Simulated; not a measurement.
# PN (built on the sites of a database entry of SbAs): a soft mode frozen in, part 2 of 3

Aim: this structure of PN (built on the sites of a database entry of SbAs) is to be tested for unstable modes, and one is followed downhill.

DFT PBEsol, scalar-relativistic, plane waves, PAW.

So far, highest frequency on the path or at a solved wavevector (cm⁻¹): step 2 (response at finite wavevector) 512. Also lowest frequency on the path (cm⁻¹): step 2 -545.

The structure was built from a prototype and need not be the compound's stable phase.

## 3. The mode frozen in, largest atomic shift 0 Å

The mode followed lies at Γ with frequency 544.9i cm⁻¹ and is 3-fold degenerate, the softest among the wavevectors solved. At small amplitude the distorted cell has space group no. 107 by a symmetry search on the positions. The undistorted cell that holds it gives the zero of energy on the same k mesh.

File input.yaml:

```yaml
crystal:
  lattice:
    - [1.5230062315, 0.8793080578, 2.4870027869]
    - [-1.5230062315, 0.8793080578, 2.4870027869]
    - [0.0, -1.7586161155, 2.4870027869]
  atoms:
    - { symbol: P, position: [0.5, 0.5, 0.5] }
    - { symbol: "N", position: [0.0, 0.0, 0.0] }
kpoints:
  mp_grid: { grid: [12, 12, 12] }
hamiltonian:
  xc: pbesol
scf:
  occupations: { method: gaussian, width: 0.02 }
output:
  forces: true
  stress: true
  eigenvalues: true
```

The run is started by

```bash
$ dft run input.yaml --threads 4 --pin off --max-ram 7168MiB --backend cpu --events-out ev --progress --plain --runs-dir out
```

Numbers of over 12 decimals in the logs are rounded to 6 here.

The program printed:

```text
[...]
Crystal: 2 atoms, lattice volume = 19.983 Å³
Basis set: ecut = 420 eV, 387 PW (Γ), exchange–correlation on 48×48×48 points (8 copies of the dense FFT grid, shifted against one another)
Bands: 9, of which v1, the nominal top of the filled ones, is band 5 counted from 1 (4 counted from 0)
Symmetry: 12 space group operations
[...]
Free energy (F): -1116.649034 eV
[...]
Internal energy: -1116.649034 eV  (E = F + TS)
E sigma→0 (E₀):  -1116.649034 eV
Fermi energy:    12.717945 eV
[...]
--- Stress (GPa, compression-positive) ---
       -0.006206       0.000000       0.000000
        0.000000      -0.006206       0.000000
        0.000000       0.000000      -0.001709
  P = ⅓ Tr σ = -0.0047 GPa (-0.047 kbar)
--- Band table (eV; the first three rows and the last of 189) ---
[...]
[key lines of the parts left out:]
SCF converged after 6 iterations
```

Run time: 0.82 s. Hardware: 4 threads of Arm Neoverse V1, shared host; peak memory 0.31 GiB; 2.7 s of CPU time.

This step gave:

* pressure: -0.004707 GPa
* energy from the undistorted cell: 0 meV/atom

The run ends at a pressure of 0.00 GPa.

## 4. The mode frozen in, largest atomic shift 0.32 Å

The atoms are moved along the unstable eigenvector, the largest shift by 0.32 Å, with the cell fixed.

input.yaml, the sections that differ from step 3:

```yaml
crystal:
  lattice:
    - [1.5230062315, 0.8793080578, 2.4870027869]
    - [-1.5230062315, 0.8793080578, 2.4870027869]
    - [0.0, -1.7586161155, 2.4870027869]
  atoms:
    - { symbol: P, position: [0.5335936919, 0.5335936919, 0.4664068122] }
    - { symbol: "N", position: [-0.0742859297, -0.0742859297, 0.074284815] }
output:
  forces: true
  stress: true
  eigenvalues: true
  write_density: true
  write_potential: true
  elf: true
  volumetric_format: npy
# kpoints, hamiltonian, scf: as in step 3
```

The program printed:

```text
[...]
Crystal: 2 atoms, lattice volume = 19.983 Å³
Basis set: ecut = 420 eV, 387 PW (Γ), exchange–correlation on 48×48×48 points (8 copies of the dense FFT grid, shifted against one another)
Bands: 9, of which v1, the nominal top of the filled ones, is band 5 counted from 1 (4 counted from 0)
Symmetry: 2 space group operations
[...]
atom   1  P     -0.00000000    -0.13481769    -0.09550122
  atom   2  N      0.00000000     0.13481749     0.09550117
  max |Σ_I F_I| component: 2.04e-7 eV/Å
--- Stress (GPa, compression-positive) ---
       19.543674      -0.000000      -0.000000
       -0.000000       9.902892      -6.817813
       -0.000000      -6.817810      14.725497
  P = ⅓ Tr σ = 14.7240 GPa (147.240 kbar)
--- Band table (eV; the first three rows and the last of 476) ---
[...]
[key lines of the parts left out:]
SCF converged after 6 iterations
Free energy (F): -1117.051549 eV
Fermi energy:    12.659421 eV
```

Wall time 3.6 s (4 threads); peak memory 0.41 GiB.

Numbers from this step:

* pressure: 14.72 GPa
* gap on the k-mesh: 0 eV
* energy from the undistorted cell: -201.2 meV/atom

The energy, extrapolated to zero smearing, is -201.23 meV/atom against the undistorted cell.

The run ends at a pressure of 14.72 GPa, with forces up to 0.17 eV/Å.

## 5. Energy along the mode, all amplitudes (two of the runs are shown above)

An imaginary frequency means negative curvature, so the energy should fall and then rise again as anharmonic terms take over.

Numbers from this step:

* depth at the lowest point sampled: 201.2 meV/atom
* largest atomic shift at that point: 0.32 Å

The energy from the parent by largest atomic shift:

```tsv
largest atomic shift (Å)	energy from the parent (meV/atom)
0.000	0
0.040	-8.70
0.080	-32.8
0.140	-86.9
0.220	-161
0.320	-201
0.450	3.56
0.600	1517
```

Displacement at unit largest shift by atom:

```tsv
atom	x (Å)	y (Å)	z (Å)	size
P1	0.000	0.369	0.261	0.452
N2	0.000	-0.816	-0.577	0.999
```

The lowest of the steps tried is at 0.32 Å, 201 meV/atom below the parent; the bottom of the well need not coincide with a step.

## 6. Relaxing from the distorted cell

Starting from the lowest point found, all atoms and the cell are let go, so that strain and other modes of the same symmetry can join in.

Edit input.yaml of step 4 so:

```diff
@@ -22 +22,6 @@
   volumetric_format: npy
+relax:
+  adjacent_minimum: "off"
+  f_tol: 0.002
+  max_steps: 120
+  cell: { stress_tol: 0.03 }
```

The program printed:

```text
[...]
Crystal: 2 atoms, lattice volume = 19.983 Å³
Basis set: ecut = 420 eV, 387 PW (Γ), exchange–correlation on 48×48×48 points (8 copies of the dense FFT grid, shifted against one another)
Bands: 9, of which v1, the nominal top of the filled ones, is band 5 counted from 1 (4 counted from 0)
Symmetry: 2 space group operations
[...]
k-points: 476 of 1728 (time reversal used)
[...]
SCF iter   1: F=—  HF=-1117.052042 eV  |F-HF|=—  |Δ(HF+E_count)|=         —  Δρ=6.50e-3  dr2=6.51e-3  ethr=1.77e-3  ⟨swp⟩=6.4  Hψ=35431  notcnv=0
[...]
SCF iter   6: F=-1117.051549 eV  HF=-1117.051549 eV  |F-HF|=4.55e-12  |Δ(HF+E_count)|=  4.25e-10  Δρ=9.01e-7  dr2=7.59e-11  ethr=3.45e-11  ⟨swp⟩=4.9  Hψ=21161  notcnv=0
SCF 1 converged in 6 iterations: F = -1117.051549 eV  dr2 = 7.59e-11
[...]
relax step   1: F+E_penalty+E_count = -1117.05154925 eV  Δ(F+E_penalty+E_count) = +0.000e0 eV  max|allowed force component| = 1.348e-1 eV/Å  Δτ_max = 0.0000 Å  P = +14.724 GPa  Ω = 19.983 Å³  (6 SCF iters, dr2 threshold 1.00e-7 eV, accepted)
Crystal: 2 atoms, lattice volume = 21.013 Å³
Basis set: ecut = 420 eV, 411 PW (Γ), exchange–correlation on 48×48×48 points (8 copies of the dense FFT grid, shifted against one another)
[...]
SCF iter   6: F=-1117.139052 eV  HF=-1117.139052 eV  |F-HF|=1.32e-11  |Δ(HF+E_count)|=  5.25e-11  Δρ=4.98e-7  dr2=3.05e-11  ethr=3.90e-12  ⟨swp⟩=5.3  Hψ=25538  notcnv=0
SCF 2 converged in 6 iterations: F = -1117.139052 eV  dr2 = 3.05e-11
[...]
relax step   2: F+E_penalty+E_count = -1117.13905160 eV  Δ(F+E_penalty+E_count) = -8.750e-2 eV  max|allowed force component| = 3.069e-1 eV/Å  Δτ_max = 0.0084 Å  P = +4.540 GPa  Ω = 21.013 Å³  energy of the carried Pulay correction = -2.892e-3 eV  (6 SCF iters, dr2 threshold 2.00e-7 eV, accepted)
Crystal: 2 atoms, lattice volume = 21.821 Å³
Basis set: ecut = 420 eV, 427 PW (Γ), exchange–correlation on 48×48×48 points (8 copies of the dense FFT grid, shifted against one another)
[...]
SCF iter   6: F=-1117.157812 eV  HF=-1117.157812 eV  |F-HF|=1.00e-11  |Δ(HF+E_count)|=  3.77e-10  Δρ=4.73e-7  dr2=1.31e-11  ethr=9.65e-12  ⟨swp⟩=5.3  Hψ=25039  notcnv=0
SCF 3 converged in 6 iterations: F = -1117.157812 eV  dr2 = 1.31e-11
relax step   3: F+E_penalty+E_count = -1117.15781235 eV  Δ(F+E_penalty+E_count) = -1.876e-2 eV  max|allowed force component| = 4.406e-1 eV/Å  Δτ_max = 0.0094 Å  P = -0.803 GPa  Ω = 21.821 Å³  energy of the carried Pulay correction = -5.060e-3 eV  (6 SCF iters, dr2 threshold 2.00e-7 eV, accepted)
[... from here on, the SCF cycles and remarks between the steps are left out ...]
relax step   4: F+E_penalty+E_count = -1117.16973877 eV  Δ(F+E_penalty+E_count) = -1.193e-2 eV  max|allowed force component| = 2.309e-1 eV/Å  Δτ_max = 0.0117 Å  P = +0.156 GPa  Ω = 22.026 Å³  energy of the carried Pulay correction = -5.597e-3 eV  (6 SCF iters, dr2 threshold 2.00e-7 eV, accepted)
relax step   5: F+E_penalty+E_count = -1117.17450561 eV  Δ(F+E_penalty+E_count) = -4.767e-3 eV  max|allowed force component| = 2.284e-2 eV/Å  Δτ_max = 0.0148 Å  P = -0.110 GPa  Ω = 22.544 Å³  energy of the carried Pulay correction = -6.933e-3 eV  (6 SCF iters, dr2 threshold 2.00e-7 eV, accepted)
relax step   6: F+E_penalty+E_count = -1117.17448185 eV  Δ(F+E_penalty+E_count) = +2.376e-5 eV  max|allowed force component| = 4.384e-2 eV/Å  Δτ_max = 0.0033 Å  P = +0.353 GPa  Ω = 22.527 Å³  energy of the carried Pulay correction = -6.890e-3 eV  (6 SCF iters, dr2 threshold 1.83e-7 eV, rejected (line search))
relax step   7: F+E_penalty+E_count = -1117.17458533 eV  Δ(F+E_penalty+E_count) = -7.972e-5 eV  max|allowed force component| = 5.461e-3 eV/Å  Δτ_max = 0.0015 Å  P = -0.029 GPa  Ω = 22.549 Å³  energy of the carried Pulay correction = -6.944e-3 eV  (6 SCF iters, accepted)
relax step   8: F+E_penalty+E_count = -1117.17478581 eV  Δ(F+E_penalty+E_count) = -2.005e-4 eV  max|allowed force component| = 2.653e-2 eV/Å  Δτ_max = 0.0043 Å  P = +0.128 GPa  Ω = 22.528 Å³  energy of the carried Pulay correction = -6.893e-3 eV  (6 SCF iters, accepted)
relax step   9: F+E_penalty+E_count = -1117.17745362 eV  Δ(F+E_penalty+E_count) = -2.668e-3 eV  max|allowed force component| = 8.532e-2 eV/Å  Δτ_max = 0.0160 Å  P = +0.089 GPa  Ω = 22.514 Å³  energy of the carried Pulay correction = -6.855e-3 eV  (6 SCF iters, dr2 threshold 1.47e-7 eV, accepted)
relax step  10: F+E_penalty+E_count = -1117.23460389 eV  Δ(F+E_penalty+E_count) = -5.715e-2 eV  max|allowed force component| = 4.749e-1 eV/Å  Δτ_max = 0.0742 Å  P = +1.214 GPa  Ω = 22.131 Å³  energy of the carried Pulay correction = -5.871e-3 eV  (6 SCF iters, dr2 threshold 2.00e-7 eV, accepted)
relax step  11: F+E_penalty+E_count = -1117.34525748 eV  Δ(F+E_penalty+E_count) = -1.107e-1 eV  max|allowed force component| = 1.104e0 eV/Å  Δτ_max = 0.1143 Å  P = +6.055 GPa  Ω = 21.413 Å³  energy of the carried Pulay correction = -3.976e-3 eV  (6 SCF iters, dr2 threshold 2.00e-7 eV, accepted)
relax step  12: F+E_penalty+E_count = -1117.49514682 eV  Δ(F+E_penalty+E_count) = -1.499e-1 eV  max|allowed force component| = 2.768e-1 eV/Å  Δτ_max = 0.0720 Å  P = +2.955 GPa  Ω = 21.054 Å³  energy of the carried Pulay correction = -3.003e-3 eV  (6 SCF iters, dr2 threshold 2.00e-7 eV, accepted)
relax step  13: F+E_penalty+E_count = -1117.55415504 eV  Δ(F+E_penalty+E_count) = -5.901e-2 eV  max|allowed force component| = 4.138e-1 eV/Å  Δτ_max = 0.0124 Å  P = -2.031 GPa  Ω = 21.444 Å³  energy of the carried Pulay correction = -4.059e-3 eV  (6 SCF iters, dr2 threshold 2.00e-7 eV, accepted)
relax step  14: F+E_penalty+E_count = -1117.57741443 eV  Δ(F+E_penalty+E_count) = -2.326e-2 eV  max|allowed force component| = 7.046e-1 eV/Å  Δτ_max = 0.0315 Å  P = +0.935 GPa  Ω = 21.526 Å³  energy of the carried Pulay correction = -4.278e-3 eV  (6 SCF iters, dr2 threshold 2.00e-7 eV, accepted)
relax step  15: F+E_penalty+E_count = -1117.59050937 eV  Δ(F+E_penalty+E_count) = -1.309e-2 eV  max|allowed force component| = 1.517e-1 eV/Å  Δτ_max = 0.0330 Å  P = +6.924 GPa  Ω = 20.756 Å³  energy of the carried Pulay correction = -2.182e-3 eV  (6 SCF iters, dr2 threshold 2.00e-7 eV, accepted)
relax step  16: F+E_penalty+E_count = -1117.59643309 eV  Δ(F+E_penalty+E_count) = -5.924e-3 eV  max|allowed force component| = 6.923e-1 eV/Å  Δτ_max = 0.0376 Å  P = -5.007 GPa  Ω = 22.164 Å³  energy of the carried Pulay correction = -5.957e-3 eV  (6 SCF iters, dr2 threshold 2.00e-7 eV, accepted)
[...]
relax step  35: F+E_penalty+E_count = -1118.10315067 eV  Δ(F+E_penalty+E_count) = +9.162e-4 eV  max|allowed force component| = 5.374e-4 eV/Å  Δτ_max = 0.0035 Å  P = -0.003 GPa  Ω = 27.212 Å³  energy of the carried Pulay correction = -9.980e-3 eV  (5 SCF iters, dr2 threshold 2.00e-7 eV, accepted)
relax step  36: F+E_penalty+E_count = -1118.10302525 eV  Δ(F+E_penalty+E_count) = +1.254e-4 eV  max|allowed force component| = 3.547e-4 eV/Å  Δτ_max = 0.0002 Å  P = +0.003 GPa  Ω = 27.236 Å³  energy of the carried Pulay correction = -1.011e-2 eV  (5 SCF iters, dr2 threshold 7.16e-9 eV, accepted)
relax step  37: F+E_penalty+E_count = -1118.12138612 eV  Δ(F+E_penalty+E_count) = -1.836e-2 eV  max|allowed force component| = 7.159e-3 eV/Å  Δτ_max = 0.0000 Å  P = +0.379 GPa  Ω = 27.236 Å³  stress off target by 1.29e0 GPa  SCF on the basis re-selected at this cell (its energy is not comparable with the rows above)  (7 SCF iters)
relax step  38: F+E_penalty+E_count = -1118.12386731 eV  Δ(F+E_penalty+E_count) = -2.481e-3 eV  max|allowed force component| = 7.967e-3 eV/Å  Δτ_max = 0.0070 Å  P = +0.230 GPa  Ω = 27.974 Å³  energy of the carried Pulay correction = -2.056e-3 eV  (6 SCF iters, dr2 threshold 2.00e-7 eV, accepted)
relax step  39: F+E_penalty+E_count = -1118.12313869 eV  Δ(F+E_penalty+E_count) = +7.286e-4 eV  max|allowed force component| = 1.788e-2 eV/Å  Δτ_max = 0.0056 Å  P = +0.098 GPa  Ω = 28.602 Å³  energy of the carried Pulay correction = -4.121e-3 eV  (6 SCF iters, dr2 threshold 2.00e-7 eV, accepted)
relax step  40: F+E_penalty+E_count = -1118.12289286 eV  Δ(F+E_penalty+E_count) = +2.458e-4 eV  max|allowed force component| = 2.963e-2 eV/Å  Δτ_max = 0.0003 Å  P = -0.056 GPa  Ω = 28.672 Å³  energy of the carried Pulay correction = -4.372e-3 eV  (5 SCF iters, dr2 threshold 7.02e-8 eV, accepted)
relax step  41: F+E_penalty+E_count = -1118.12283041 eV  Δ(F+E_penalty+E_count) = +6.246e-5 eV  max|allowed force component| = 6.852e-5 eV/Å  Δτ_max = 0.0006 Å  P = -0.000 GPa  Ω = 28.697 Å³  energy of the carried Pulay correction = -4.460e-3 eV  (5 SCF iters, dr2 threshold 5.49e-8 eV, accepted)
relax step  42: F+E_penalty+E_count = -1118.12898835 eV  Δ(F+E_penalty+E_count) = -6.158e-3 eV  max|allowed force component| = 2.315e-3 eV/Å  Δτ_max = 0.0000 Å  P = +0.113 GPa  Ω = 28.697 Å³  stress off target by 4.13e-1 GPa  SCF on the basis re-selected at this cell (its energy is not comparable with the rows above)  (7 SCF iters)
relax step  43: F+E_penalty+E_count = -1118.12860195 eV  Δ(F+E_penalty+E_count) = +3.864e-4 eV  max|allowed force component| = 6.042e-3 eV/Å  Δτ_max = 0.0044 Å  P = +0.071 GPa  Ω = 29.216 Å³  energy of the carried Pulay correction = -1.335e-3 eV  (5 SCF iters, dr2 threshold 2.00e-7 eV, accepted)
relax step  44: F+E_penalty+E_count = -1118.12791671 eV  Δ(F+E_penalty+E_count) = +6.852e-4 eV  max|allowed force component| = 4.632e-3 eV/Å  Δτ_max = 0.0023 Å  P = +0.016 GPa  Ω = 29.512 Å³  energy of the carried Pulay correction = -2.174e-3 eV  (6 SCF iters, dr2 threshold 8.38e-8 eV, accepted)
relax step  45: F+E_penalty+E_count = -1118.12788553 eV  Δ(F+E_penalty+E_count) = +3.118e-5 eV  max|allowed force component| = 4.489e-5 eV/Å  Δτ_max = 0.0001 Å  P = +0.002 GPa  Ω = 29.523 Å³  energy of the carried Pulay correction = -2.207e-3 eV  (5 SCF iters, dr2 threshold 2.79e-9 eV, accepted)
relax step  46: F+E_penalty+E_count = -1118.13048797 eV  Δ(F+E_penalty+E_count) = -2.602e-3 eV  max|allowed force component| = 8.497e-4 eV/Å  Δτ_max = 0.0000 Å  P = +0.042 GPa  Ω = 29.523 Å³  stress off target by 1.66e-1 GPa  SCF on the basis re-selected at this cell (its energy is not comparable with the rows above)  (6 SCF iters)
relax step  47: F+E_penalty+E_count = -1118.12984086 eV  Δ(F+E_penalty+E_count) = +6.471e-4 eV  max|allowed force component| = 2.919e-3 eV/Å  Δτ_max = 0.0029 Å  P = +0.029 GPa  Ω = 29.882 Å³  energy of the carried Pulay correction = -8.828e-4 eV  (5 SCF iters, dr2 threshold 6.89e-8 eV, accepted)
relax step  48: F+E_penalty+E_count = -1118.12959120 eV  Δ(F+E_penalty+E_count) = +2.497e-4 eV  max|allowed force component| = 9.014e-4 eV/Å  Δτ_max = 0.0007 Å  P = +0.002 GPa  Ω = 29.984 Å³  energy of the carried Pulay correction = -1.145e-3 eV  (6 SCF iters, dr2 threshold 7.28e-9 eV, accepted)
relax step  49: F+E_penalty+E_count = -1118.13085244 eV  Δ(F+E_penalty+E_count) = -1.261e-3 eV  max|allowed force component| = 5.544e-4 eV/Å  Δτ_max = 0.0000 Å  P = +0.020 GPa  Ω = 29.984 Å³  stress off target by 8.25e-2 GPa  SCF on the basis re-selected at this cell (its energy is not comparable with the rows above)  (6 SCF iters)
relax step  50: F+E_penalty+E_count = -1118.13037501 eV  Δ(F+E_penalty+E_count) = +4.774e-4 eV  max|allowed force component| = 1.595e-3 eV/Å  Δτ_max = 0.0017 Å  P = +0.006 GPa  Ω = 30.210 Å³  energy of the carried Pulay correction = -5.417e-4 eV  (6 SCF iters, dr2 threshold 1.70e-8 eV, accepted)
relax step  51: F+E_penalty+E_count = -1118.13029105 eV  Δ(F+E_penalty+E_count) = +8.396e-5 eV  max|allowed force component| = 3.738e-4 eV/Å  Δτ_max = 0.0003 Å  P = +0.001 GPa  Ω = 30.245 Å³  energy of the carried Pulay correction = -6.269e-4 eV  (7 SCF iters, accepted)
relax step  52: F+E_penalty+E_count = -1118.13095277 eV  Δ(F+E_penalty+E_count) = -6.617e-4 eV  max|allowed force component| = 4.208e-4 eV/Å  Δτ_max = 0.0000 Å  P = +0.010 GPa  Ω = 30.245 Å³  stress off target by 4.02e-2 GPa  SCF on the basis re-selected at this cell (its energy is not comparable with the rows above)  (6 SCF iters)
relax step  53: F+E_penalty+E_count = -1118.13065458 eV  Δ(F+E_penalty+E_count) = +2.982e-4 eV  max|allowed force component| = 4.914e-4 eV/Å  Δτ_max = 0.0010 Å  P = +0.001 GPa  Ω = 30.379 Å³  energy of the carried Pulay correction = -3.167e-4 eV  (6 SCF iters, dr2 threshold 4.04e-9 eV, accepted)
relax step  54: F+E_penalty+E_count = -1118.13062388 eV  Δ(F+E_penalty+E_count) = +3.070e-5 eV  max|allowed force component| = 3.998e-4 eV/Å  Δτ_max = 0.0001 Å  P = +0.000 GPa  Ω = 30.392 Å³  energy of the carried Pulay correction = -3.476e-4 eV  (6 SCF iters, accepted)
[...]
SCF iter   5: F=-1118.130985 eV  HF=-1118.130985 eV  |F-HF|=2.96e-12  |Δ(HF+E_count)|=  3.27e-10  Δρ=1.51e-7  dr2=4.34e-12  ethr=1.00e-12  ⟨swp⟩=5.9  Hψ=27412  notcnv=0
SCF 55 converged in 5 iterations: F = -1118.130985 eV  dr2 = 4.34e-12
relax step  55: F+E_penalty+E_count = -1118.13098510 eV  Δ(F+E_penalty+E_count) = -3.612e-4 eV  max|allowed force component| = 3.649e-4 eV/Å  Δτ_max = 0.0000 Å  P = +0.005 GPa  Ω = 30.392 Å³  stress off target by 2.11e-2 GPa  SCF on the basis re-selected at this cell (its energy is not comparable with the rows above)  (5 SCF iters)
[...]
SCF converged after 5 iterations
Free energy (F): -1118.130985 eV
[...]
Internal energy: -1118.130985 eV  (E = F + TS)
E sigma→0 (E₀):  -1118.130985 eV
Fermi energy:    5.472261 eV
[...]
--- Forces (eV/Å), atoms counted from 1 ---
  atom   1  P      0.00000000     0.00017991     0.00036501
  atom   2  N      0.00000000    -0.00018051    -0.00036481
  max |Σ_I F_I| component: 6.00e-7 eV/Å
--- Stress (GPa, compression-positive) ---
       -0.001709       0.000000       0.000000
        0.000000       0.017130      -0.009362
        0.000000      -0.009364      -0.000696
  P = ⅓ Tr σ = 0.0049 GPa (0.049 kbar)
--- Band table (eV; the first three rows and the last of 476) ---
[...]
--- Relaxed structure (47 steps of the walk, 46 accepted, 8 SCFs on fresh bases) ---
  F+E_penalty+E_count = -1118.13098510 eV   max|allowed force component| = 3.649e-4 eV/Å   (the final SCF, on the basis selected at the relaxed cell)
  cell:  # Å, volume = 30.3922 Å³
    - [1.349738, 0.776246, 2.205216]
    - [-1.349738, 0.776246, 2.205216]
    - [-2.1703607387935503e-16, -4.021845, 3.078283]
  atoms:
    - { symbol: P, position: [0.532682, 0.532682, 0.360691] }
    - { symbol: N, position: [-0.073375, -0.073375, 0.180001] }
```

Elapsed: 3.7 min, on 4 threads; peak memory 0.54 GiB; 14 min of CPU time.

Step by step (22 of 55):

```tsv
step	energy less that of the first step (eV)	largest force component (eV/Å)	pressure (GPa)	volume (Å³)
1	0.0000	0.1348	14.72	19.98
4	-0.1182	0.2309	0.16	22.03
6	-0.1229	0.0438	0.35	22.53
9	-0.1259	0.0853	0.09	22.51
11	-0.2937	1.1037	6.06	21.41
14	-0.5259	0.7046	0.93	21.53
16	-0.5449	0.6923	-5.01	22.16
19	-0.5898	0.0069	0.07	21.42
22*	-0.7572	0.0822	5.84	21.43
24	-0.8691	0.0727	2.38	22.71
27	-0.9521	0.0236	0.83	24.42
29	-0.9517	0.0005	-0.01	24.70
32	-1.0394	0.0126	1.47	25.42
34	-1.0525	0.0638	0.15	26.91
37*	-1.0698	0.0072	0.38	27.24
40	-1.0713	0.0296	-0.06	28.67
42*	-1.0774	0.0023	0.11	28.70
45	-1.0763	0.0000	0.00	29.52
47	-1.0783	0.0029	0.03	29.88
50	-1.0788	0.0016	0.01	30.21
52*	-1.0794	0.0004	0.01	30.24
55*	-1.0794	0.0004	0.00	30.39
```

Relaxation steps marked * repeat the geometry before them on a plane-wave basis chosen anew for their cell, so energy and pressure can jump there. Other such steps can lie between the rows shown. Relaxation step 6 was tried and not accepted.

Forces are held to the 2 operations that the run works with; a distortion that breaks them can't arise in this run.

```tsv
cell as run	before	after	change
a (Å)	3.046	2.700	-11.4 %
b (Å)	3.046	2.700	-11.4 %
c (Å)	3.046	5.065	+66.3 %
α (°)	60.00	74.45	+24.1 %
β (°)	60.00	74.45	+24.1 %
volume (Å³/atom)	9.99	15.20	+52.1 %
```

The atoms that moved most (Å, as changes of fractional coordinates times the final cell):

```tsv
atom	dx	dy	dz	length
P1	0.000	0.424	-0.329	0.537
N2	0.000	-0.424	0.329	0.537
```

The relaxed structure:

```cif
data_structure
_symmetry_space_group_name_H-M 'P 1'
_symmetry_Int_Tables_number 1
_cell_length_a 2.6995
_cell_length_b 2.6995
_cell_length_c 5.0647
_cell_angle_alpha 74.445
_cell_angle_beta 74.445
_cell_angle_gamma 59.999
_cell_volume 30.39
loop_
_atom_site_label
_atom_site_type_symbol
_atom_site_fract_x
_atom_site_fract_y
_atom_site_fract_z
_atom_site_occupancy
P1 P 0.53268 0.53268 0.36069 1
N2 N 0.92663 0.92663 0.18000 1
```

This step gave:

- pressure: 0.004908 GPa
- gap on the k-mesh: 1.433 eV
- volume per atom: 15.20 Å³

[end of part 2 of 3]

[Logs are printed without paths, hosts, clocks, repeated set-up lines and the standing remarks that a program may print on its own settings, such as how far it seeks lower states.]

[Hosts, paths, dates, database ids (printed as entryN), source tags and the programs' standing remarks are cut or masked in the printed files.]
